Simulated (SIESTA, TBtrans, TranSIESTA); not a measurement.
# 9 atomic layers of GaP(001), P-terminated, between Fe(100) leads: electron transport, part 2 of 4

How much does the conductance of 9 atomic layers of GaP(001), P-terminated, between Fe(100) leads change when one lead's moments are turned? The current runs along the third cell vector; the first and last atoms are layers of the leads.

SIESTA 5.4.2, TranSIESTA 5.4.2 and TBtrans 5.4.2; LDA, numerical atomic orbitals (SZP), PseudoDojo norm-conserving files converted to PSML; Green functions with half-infinite leads (the session's first sound run).

So far. Step 2 (One principal layer of the lead): SIESTA lists orbital radii in bohr. The longest on the lead's atoms, 6.52 bohr, is 3.45 Å, so two such orbitals overlap up to 6.90 Å; the nearest atoms of layers two apart are 10.11 Å apart. The projectors of the pseudopotentials let the Hamiltonian reach a little farther than the overlap.

**3. Self-consistent junction, 0 V, case parallel**

This step: LDA, numerical atomic orbitals (SZP), PseudoDojo norm-conserving files converted to PSML; open system by non-equilibrium Green functions (TranSIESTA 5.4.2).

Now the junction itself. A periodic cycle gives a start, then the density is found from Green functions with open boundaries, summed on a complex contour that starts below the deepest valence shell.

Input file DEV.fdf:

```
SystemLabel DEV
NumberOfAtoms 43
NumberOfSpecies 3
%block ChemicalSpeciesLabel
  1 26 Fe
  2 15 P
  3 31 Ga
%endblock ChemicalSpeciesLabel
LatticeConstant 1.0 Ang
%block LatticeVectors
  4.002224 0.000000 0.000000
  0.000000 4.002224 0.000000
  0.000000 0.000000 36.285825
%endblock LatticeVectors
AtomicCoordinatesFormat Ang
%block AtomicCoordinatesAndAtomicSpecies
  0.000000 0.000000 0.707500 1
  2.001112 2.001112 0.707500 1
  2.001112 0.000000 2.122500 1
  0.000000 2.001112 2.122500 1
  0.000000 0.000000 3.537500 1
  2.001112 2.001112 3.537500 1
  2.001112 0.000000 4.952500 1
  0.000000 2.001112 4.952500 1
  0.000000 0.000000 6.367500 1
  2.001112 2.001112 6.367500 1
  2.001112 0.000000 7.782500 1
  0.000000 2.001112 7.782500 1
  0.000000 0.000000 9.197500 1
  2.001112 2.001112 9.197500 1
  2.001112 0.000000 10.612500 1
  0.000000 2.001112 10.612500 1
  0.000000 0.000000 12.060412 2
  2.001112 0.000000 13.404162 3
  2.001112 2.001112 14.747912 2
  0.000000 2.001112 16.091662 3
  0.000000 0.000000 17.435412 2
  2.001112 0.000000 18.779162 3
  2.001112 2.001112 20.122912 2
  0.000000 2.001112 21.466662 3
  0.000000 0.000000 22.810412 2
  2.001112 0.000000 24.258325 1
  0.000000 2.001112 24.258325 1
  0.000000 0.000000 25.673325 1
  2.001112 2.001112 25.673325 1
  2.001112 0.000000 27.088325 1
  0.000000 2.001112 27.088325 1
  0.000000 0.000000 28.503325 1
  2.001112 2.001112 28.503325 1
  2.001112 0.000000 29.918325 1
  0.000000 2.001112 29.918325 1
  0.000000 0.000000 31.333325 1
  2.001112 2.001112 31.333325 1
  2.001112 0.000000 32.748325 1
  0.000000 2.001112 32.748325 1
  0.000000 0.000000 34.163325 1
  2.001112 2.001112 34.163325 1
  2.001112 0.000000 35.578325 1
  0.000000 2.001112 35.578325 1
%endblock AtomicCoordinatesAndAtomicSpecies
%block DM.InitSpin
  1 2.50
  2 2.50
  3 2.50
  4 2.50
  5 2.50
  6 2.50
  7 2.50
  8 2.50
  9 2.50
  10 2.50
  11 2.50
  12 2.50
  13 2.50
  14 2.50
  15 2.50
  16 2.50
  26 2.50
  27 2.50
  28 2.50
  29 2.50
  30 2.50
  31 2.50
  32 2.50
  33 2.50
  34 2.50
  35 2.50
  36 2.50
  37 2.50
  38 2.50
  39 2.50
  40 2.50
  41 2.50
  42 2.50
  43 2.50
%endblock DM.InitSpin
XC.Functional LDA
XC.Authors PW92
PAO.BasisSize SZP
PAO.EnergyShift 0.01 Ry
PAO.SplitNorm 0.15
Mesh.Cutoff 300 Ry
ElectronicTemperature 300 K
Spin polarized
MaxSCFIterations 200
SCF.MustConverge true
SCF.DM.Tolerance 0.002
SCF.H.Tolerance 0.03 eV
TS.SCF.DM.Tolerance 0.0001
TS.SCF.H.Tolerance 2.205e-04 Ry
SCF.Mixer.Method Pulay
SCF.Mixer.Weight 0.05
SCF.Mixer.History 10
WriteMullikenPop 1
%block kgrid.MonkhorstPack
  6 0 0 0.0
  0 6 0 0.0
  0 0 2 0.0
%endblock kgrid.MonkhorstPack
%block TS.Elecs
  Left
  Right
%endblock TS.Elecs
%block TS.Elec.Left
  HS ELEC.TSHS
  DM-init bulk
  chemical-potential Left
  semi-inf-direction -A3
  electrode-position 1
  bulk true
  Eta 0.0001 eV
  Out-of-core true
  tbt.Out-of-core false
%endblock TS.Elec.Left
%block TS.Elec.Right
  HS ELEC.TSHS
  DM-init bulk
  chemical-potential Right
  semi-inf-direction +A3
  electrode-position end -1
  bulk true
  Eta 0.0001 eV
  Out-of-core true
  tbt.Out-of-core false
%endblock TS.Elec.Right
%block TS.ChemPots
  Left
  Right
%endblock TS.ChemPots
%block TS.ChemPot.Left
  mu V/2
  contour.eq
    begin
      C-Left
      T-Left
    end
%endblock TS.ChemPot.Left
%block TS.Contour.C-Left
  part circle
  from -110.0 eV + V/2 to -10 kT + V/2
  points 40
  method g-legendre
%endblock TS.Contour.C-Left
%block TS.Contour.T-Left
  part tail
  from prev to inf
  points 10
  method g-fermi
%endblock TS.Contour.T-Left
%block TS.ChemPot.Right
  mu -V/2
  contour.eq
    begin
      C-Right
      T-Right
    end
%endblock TS.ChemPot.Right
%block TS.Contour.C-Right
  part circle
  from -110.0 eV - V/2 to -10 kT - V/2
  points 40
  method g-legendre
%endblock TS.Contour.C-Right
%block TS.Contour.T-Right
  part tail
  from prev to inf
  points 10
  method g-fermi
%endblock TS.Contour.T-Right
TS.Elecs.Neglect.Principal true
TS.Contours.Eq.Pole 2.5 eV
%block TS.Contours.nEq
  neq
%endblock TS.Contours.nEq
%block TS.Contour.nEq.neq
  part line
  from -|V|/2 - 5 kT to |V|/2 + 5 kT
  delta 0.02 eV
  method mid-rule
%endblock TS.Contour.nEq.neq
Diag.ParallelOverK true
SaveElectrostaticPotential true
DM.UseSaveDM true
SolutionMethod transiesta
TS.Voltage 0 eV
TS.SCF.dQ.Converge false
TS.Contours.nEq.Eta 0.005 eV
```

Run with:

```bash
$ OMP_NUM_THREADS=1 mpirun -n 4 siesta DEV.fdf > parallel.scf0.out
```

Log:

```text
[the stored log is cut in its middle, and the cycles with open boundaries fall in the cut; a charge line ahead of the cut is that of the start]
[set-up: chosen lines alone; mixer, timer, moment and ruler lines and repeats of a warning are left out throughout]
                           *  WELCOME TO SIESTA  *
reinit: Reading from file DEV.fdf
reinit: System Label: DEV
Semicore shell(s) with  8 electrons included in the valence for Fe
Semicore shell(s) with 10 electrons included in the valence for Ga
# WARNING: This information might be incomplete!
siesta: System type = bulk
initatomlists: Number of atoms, orbitals, and projectors:     43   543   774
redata: Spin configuration                          = collinear
redata: Mesh Cutoff                                 =   300.0000 Ry
redata: Max. number of SCF Iter                     =      200
Total number of electrons:   621.000000
siesta: k-grid: Number of k-points = 46
Electrode: Left has very few k-points in the semi-infinite direction, at least 20 is recommended.
ts: Voltage                                         =    0.0000 Volts
ts: Electronic temperature                          =  300.000000 K
ts: Solution method                                 =    BTD
ts:           >> Electrodes <<
ts: >> Left
ts:   Semi-infinite direction for electrode         = negative wrt. E3
ts:   Chemical shift                                =    0.000000 eV
ts:   Electronic temperature                        =  300.000000 K
ts:   Bulk H, S in electrode region                 =    T
ts: >> Right
ts:   Semi-infinite direction for electrode         = positive wrt. E3
ts:   Chemical shift                                =    0.000000 eV
ts:   Electronic temperature                        =  300.000000 K
ts:   Bulk H, S in electrode region                 =    T
ts:            >> Residual contour <<
ts:    Number of poles                              =   16
ts:          >> Equilibrium contour <<
 Left principal cell is perfect!
 Right principal cell is perfect!
Attempting to read DM, EDM from TSDE file... Failed...
Attempting to read DM from file... Failed...
transiesta: Initialization run using siesta
InitMesh: MESH = 48 x 48 x 384 = 884736
InitMesh: Mesh cutoff (required, used) =   300.000   309.521 Ry
[...]
iscf     Eharris(eV)        E_KS(eV)     FreeEng(eV)     dDmax    Ef(eV) dHmax(eV)
   scf:    1  -124529.297401  -124926.612965  -124926.698924  0.913770 -2.501128114.893678
   scf:    2   -94222.897681  -115232.489705  -115232.609942  0.385794 -1.171019**********
   scf:    3  -122710.759391  -124884.500466  -124884.577597  0.412318 -3.032461116.162735
   scf:    4  -124849.344871  -124940.959028  -124941.034009  0.102559 -2.769846 90.941440
   scf:    5  -125021.857958  -125046.161638  -125046.244822  0.094986 -2.788477 31.242779
   scf:    6  -125021.491611  -125039.650983  -125039.736111  0.024313 -2.813111 43.045127
   scf:    7  -125037.844334  -125045.838610  -125045.931418  0.040515 -3.021797 47.800603
   scf:    8  -125028.304836  -125040.431172  -125040.522741  0.042617 -3.507281 66.203468
   scf:    9  -125039.931134  -125042.005405  -125042.097351  0.036300 -3.639647 65.778077
   scf:   10  -125075.499418  -125070.614127  -125070.700327  0.039251 -4.400098  9.838757
   scf:   11  -125072.551571  -125072.082422  -125072.171123  0.016028 -4.651545  2.913999
   scf:   12  -125072.060477  -125072.231501  -125072.321706  0.009920 -4.613775  2.899171
   scf:   13  -125072.258657  -125072.298081  -125072.387708  0.007138 -4.626362  1.278779
   scf:   14  -125072.312793  -125072.315710  -125072.405592  0.003216 -4.631666  1.056283
   scf:   15  -125072.362308  -125072.357799  -125072.446783  0.007433 -4.637008  1.517264
   scf:   16  -125072.387262  -125072.372850  -125072.461619  0.001242 -4.630394  1.339883
   scf:   17  -125072.397247  -125072.385435  -125072.473921  0.001948 -4.626101  1.248752
   scf:   18  -125072.431182  -125072.410471  -125072.498467  0.003470 -4.620214  0.692687
   scf:   19  -125072.427861  -125072.420235  -125072.507680  0.001631 -4.610015  0.527704
   scf:   20  -125072.426449  -125072.423815  -125072.511051  0.000860 -4.607920  0.336340
   scf:   21  -125072.430453  -125072.427336  -125072.513991  0.001813 -4.610416  0.534091
   scf:   22  -125072.432890  -125072.430362  -125072.516856  0.000594 -4.610189  0.320511
   scf:   23  -125072.436050  -125072.433242  -125072.519318  0.001032 -4.608156  0.253271
   scf:   24  -125072.440838  -125072.437068  -125072.522484  0.001433 -4.606728  0.158169
   scf:   25  -125072.438643  -125072.437880  -125072.523066  0.000364 -4.605116  0.217033
   scf:   26  -125072.442602  -125072.440342  -125072.524963  0.001005 -4.601378  0.052760
   scf:   27  -125072.441375  -125072.440878  -125072.525304  0.000443 -4.601067  0.106833
   scf:   28  -125072.443555  -125072.442208  -125072.526178  0.000808 -4.599990  0.116691
   scf:   29  -125072.443250  -125072.442764  -125072.526592  0.000358 -4.600426  0.051326
   scf:   30  -125072.444739  -125072.443744  -125072.527181  0.000654 -4.599654  0.071966
   scf:   31  -125072.444265  -125072.444018  -125072.527343  0.000312 -4.599893  0.089117
   scf:   32  -125072.445
[... cut ...]
[...]
transiesta: Charge distribution, target =    621.00000
Total charge                  [Q]  :    346.46594    274.53532    621.00127
Device                        [D]  :    128.69450    107.32159
Left                          [E1] :   108.18045     82.88614
Left                 / device [C1] :     0.49321      0.48241
Right                         [E2] :   108.18045     82.88614
Right                / device [C2] :     0.45819      0.48478
Other                         [O]  :      0.45914      0.47427
Excess charge                [dQ]  :  1.26776E-03
[...]
siesta: Final energy (eV):
siesta:  Band Struct. =  -20827.736305
siesta:       Kinetic =   60743.366659
siesta:       Hartree =  324081.350858
siesta:         Edftu =       0.000000
siesta:       Eso     =       0.000000
siesta:    Ext. field =       0.000000
siesta:         Exch. =  -17350.948804
siesta:         Corr. =   -1462.300648
siesta:     Bulk bias =       0.000000
siesta:   Exch.-corr. =  -18813.249452
siesta:  Ion-electron = -711510.812065
siesta:       Ion-ion =  220425.826700
siesta:       Ekinion =       0.000000
siesta: D3 dispersion =       0.000000
siesta:         Total = -125073.517300
ts:         E-dN  =       0.000000
ts:     Band Stru =   -6920.566756
ts:       Kinetic =   22944.898545
ts:      Ion-elec = -706631.580170
ts:         Total = -157992.753518
siesta:         Fermi =      -4.599379
[...]
WARNING: BASIS_ENTHALPY and BASIS_HARRIS_ENTHALPY files are deprecated. They will be removed in future releases.
[...]
Job completed
Job completed
```

It took 35 min on 4 MPI ranks of Intel Xeon Platinum 8259CL at 2.50GHz (Skylake/Cascade Lake), shared host; peak memory 1.6 GiB.

This step gave:

```
orbitals                         : 543
excess charge of the open region : 0.00127 e
```

Mulliken moment by element, in μB:

```csv
element,atoms,mean,spread (r.m.s.),least,largest
Fe,34,2.12,0.05,2.05,2.25
P,5,-0.03,0.04,-0.08,0.01
Ga,4,-0.01,0.01,-0.03,0.00
```

The atoms farthest from the mean of their element:

| atom | x, y, z (Å) | Mulliken moment (μB) |
| --- | --- | --- |
| Fe26 | 2.00, 0.00, 24.26 | 2.25 |
| Fe16 | 0.00, 2.00, 10.61 | 2.24 |
| Fe27 | 0.00, 2.00, 24.26 | 2.21 |
| Fe15 | 2.00, 0.00, 10.61 | 2.21 |
| Fe14 | 2.00, 2.00, 9.20 | 2.05 |
| Fe29 | 2.00, 2.00, 25.67 | 2.05 |
| Fe13 | 0.00, 0.00, 9.20 | 2.19 |
| Fe28 | 0.00, 0.00, 25.67 | 2.18 |

The open region is not held to a fixed charge; it ends 0.0013 electron over neutrality, which is small. The largest force on an atom between the electrode layers and over 3 Å from them is 2.8 eV/Å, so this geometry lies well off its minimum at this level.

(Continued in part 3 of 4.)

[Logs are printed without paths, hosts, clocks, repeated set-up lines and the standing remarks that a program may print on its own settings, such as how far it seeks lower states.]

[Hosts, paths, dates, database ids (printed as entryN), source tags and the programs' standing remarks are cut or masked in the printed files.]

[The hand estimate by Mott's formula is printed only where it lies within 25 % of the full integral.]
